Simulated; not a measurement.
# Calculated records

## Cs3Tl, from a guessed structure to a relaxed one

The structure is cubic, space group Fm-3m (No. 225). Conventional cell: a = 10.373 Å, b = 10.373 Å, c = 10.373 Å, α = 90.00°, β = 90.00°, γ = 90.00°. Tl has 8 Cs at 4.49 Å nearest. Nearest to Cs lie 8 Cs at 4.49 Å. Nearest to Cs lie 4 Cs at 4.49 Å and 4 Tl at 4.49 Å. Farther neighbours are not listed.

| Property | Result |
| --- | --- |
| method | DFT, PBE, plane-wave PAW, files of the set soft_1, scalar-relativistic, no spin, cell and ions relaxed at zero pressure; PAW set soft_1 (and 1 further level or step) |
| program | unnamed code |
| settings of one run | cutoff 420 eV, 4×4×4 k-mesh, Fermi-Dirac occupations, smearing width 0.05 eV, PAW set soft 1 |
| cost | 2 runs, 12 s in all on 4 threads of Arm Neoverse V1, shared host (the runs of this entry) |
| notes | Bands cross the Fermi level, so it is a metal or semimetal at this level. Spin-orbit coupling is left out, which can matter for elements this heavy. |
| space group, relaxed | Fm-3m |
| conventional cell | a = 10.373, b = 10.373, c = 10.373 Å; α = 90.0°, β = 90.0°, γ = 90.0° |
| volume per atom | 69.76 Å³ (guess 82.15) |

Cs3Tl relaxes to Fm-3m with a = 10.373, b = 10.373 and c = 10.373 Å. The guessed volume was 18 % too large.

[Hosts, paths, dates, database ids (printed as entryN), source tags and the programs' standing remarks are cut or masked in the printed files.]
